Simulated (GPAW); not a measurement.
## In2Se2 monolayer: dipole along the normal against field, fitted and tested on a withheld row

System: In2Se2 monolayer, 2 Se and 2 In in the cell. Cell as run: a = 4.077, b = 4.077, c = 19.372 Å, angles 90.0, 90.0, 120.0°, 4 atoms. From the study “Screening of a field by In2Se2 monolayer”.

Method: GPAW, PAW setups; layer in a repeated cell with vacuum, relaxation of atoms and in-plane cell; induced dipole against applied field (GPAW 26.7.0). Settings shared by all rows: cutoff 400 eV. The levels nearest the Fermi level on the mesh lie 1.42 eV apart, so the slab is gapped there: the smearing puts the Fermi level inside the gap, and from either face the ionisation energy is the work function plus 0.78 eV. Both are Kohn-Sham levels on the mesh, and semilocal gaps are too small, so the affinity tends to come out too large and the ionisation energy too small. The layer's cell and atoms come from the relaxation; spin-orbit coupling and temperature are left out.

The table, with one value held back:

```
field (V/Å)  dipole along the normal (e·Å)
       -0.2                        -0.1156
       -0.1                        -0.0578
      -0.05                              ?
          0                         0.0003
       0.05                         0.0289
        0.1                         0.0578
        0.2                         0.1156
        0.3                         0.1734
```

Fit the rows given and predict the dipole along the normal at field = -0.05 V/Å.

**Law.** In a weak field the induced dipole is proportional to the field, so the points should lie on a straight line whose intercept is the permanent dipole. In symbols, p = c0 + c1 F, with dipole along the normal in e·Å.

**Fit.** Least squares on 7 rows: the means are 0.05 for F and 0.0289429 for the value; the sums about the means are Sxx = 0.175 and Sxy = 0.101135. So c1 = Sxy/Sxx = 0.577914 and c0 = 0.0289429 − c1 × 0.05 = 4.7143e-5.

```
field (V/Å)  computed       fit  computed − fit
       -0.2   -0.1156  -0.11554        -0.00006
       -0.1   -0.0578  -0.05774        -0.00006
          0    0.0003   0.00005         0.00025
       0.05    0.0289   0.02894        -0.00004
        0.1    0.0578   0.05784        -0.00004
        0.2    0.1156   0.11563        -0.00003
        0.3    0.1734   0.17342        -0.00002
```

The slope, 0.578 e Å²/V, is the response of the cell; times 14.40 eV Å it is a polarisability volume α of 8.32 Å³. Over the cell's area of 14.4 Å², 4πα/A = 7.26 Å, which in a slab model is d (1 − 1/ε).

**Prediction.** At field = -0.05 V/Å the law predicts -0.02885 e·Å. The computed value is -0.0289 e·Å, within one unit of its last digit of the prediction. The row lies between fitted rows, so this is an interpolation. The miss is of the size of the rounding of the printed values.

Measured cost of this study's runs, whether or not they are used above (GPAW, whole script, PBE, InSe, 4 atoms, k-mesh 9×9, cutoff 400 eV): 8 runs, 31 to 97 s each, on 1 thread of Arm Neoverse V1, shared host.

[Logs are printed without paths, hosts, clocks, repeated set-up lines and the standing remarks that a program may print on its own settings, such as how far it seeks lower states.]

[Hosts, paths, dates, database ids (printed as entryN), source tags and the programs' standing remarks are cut or masked in the printed files.]
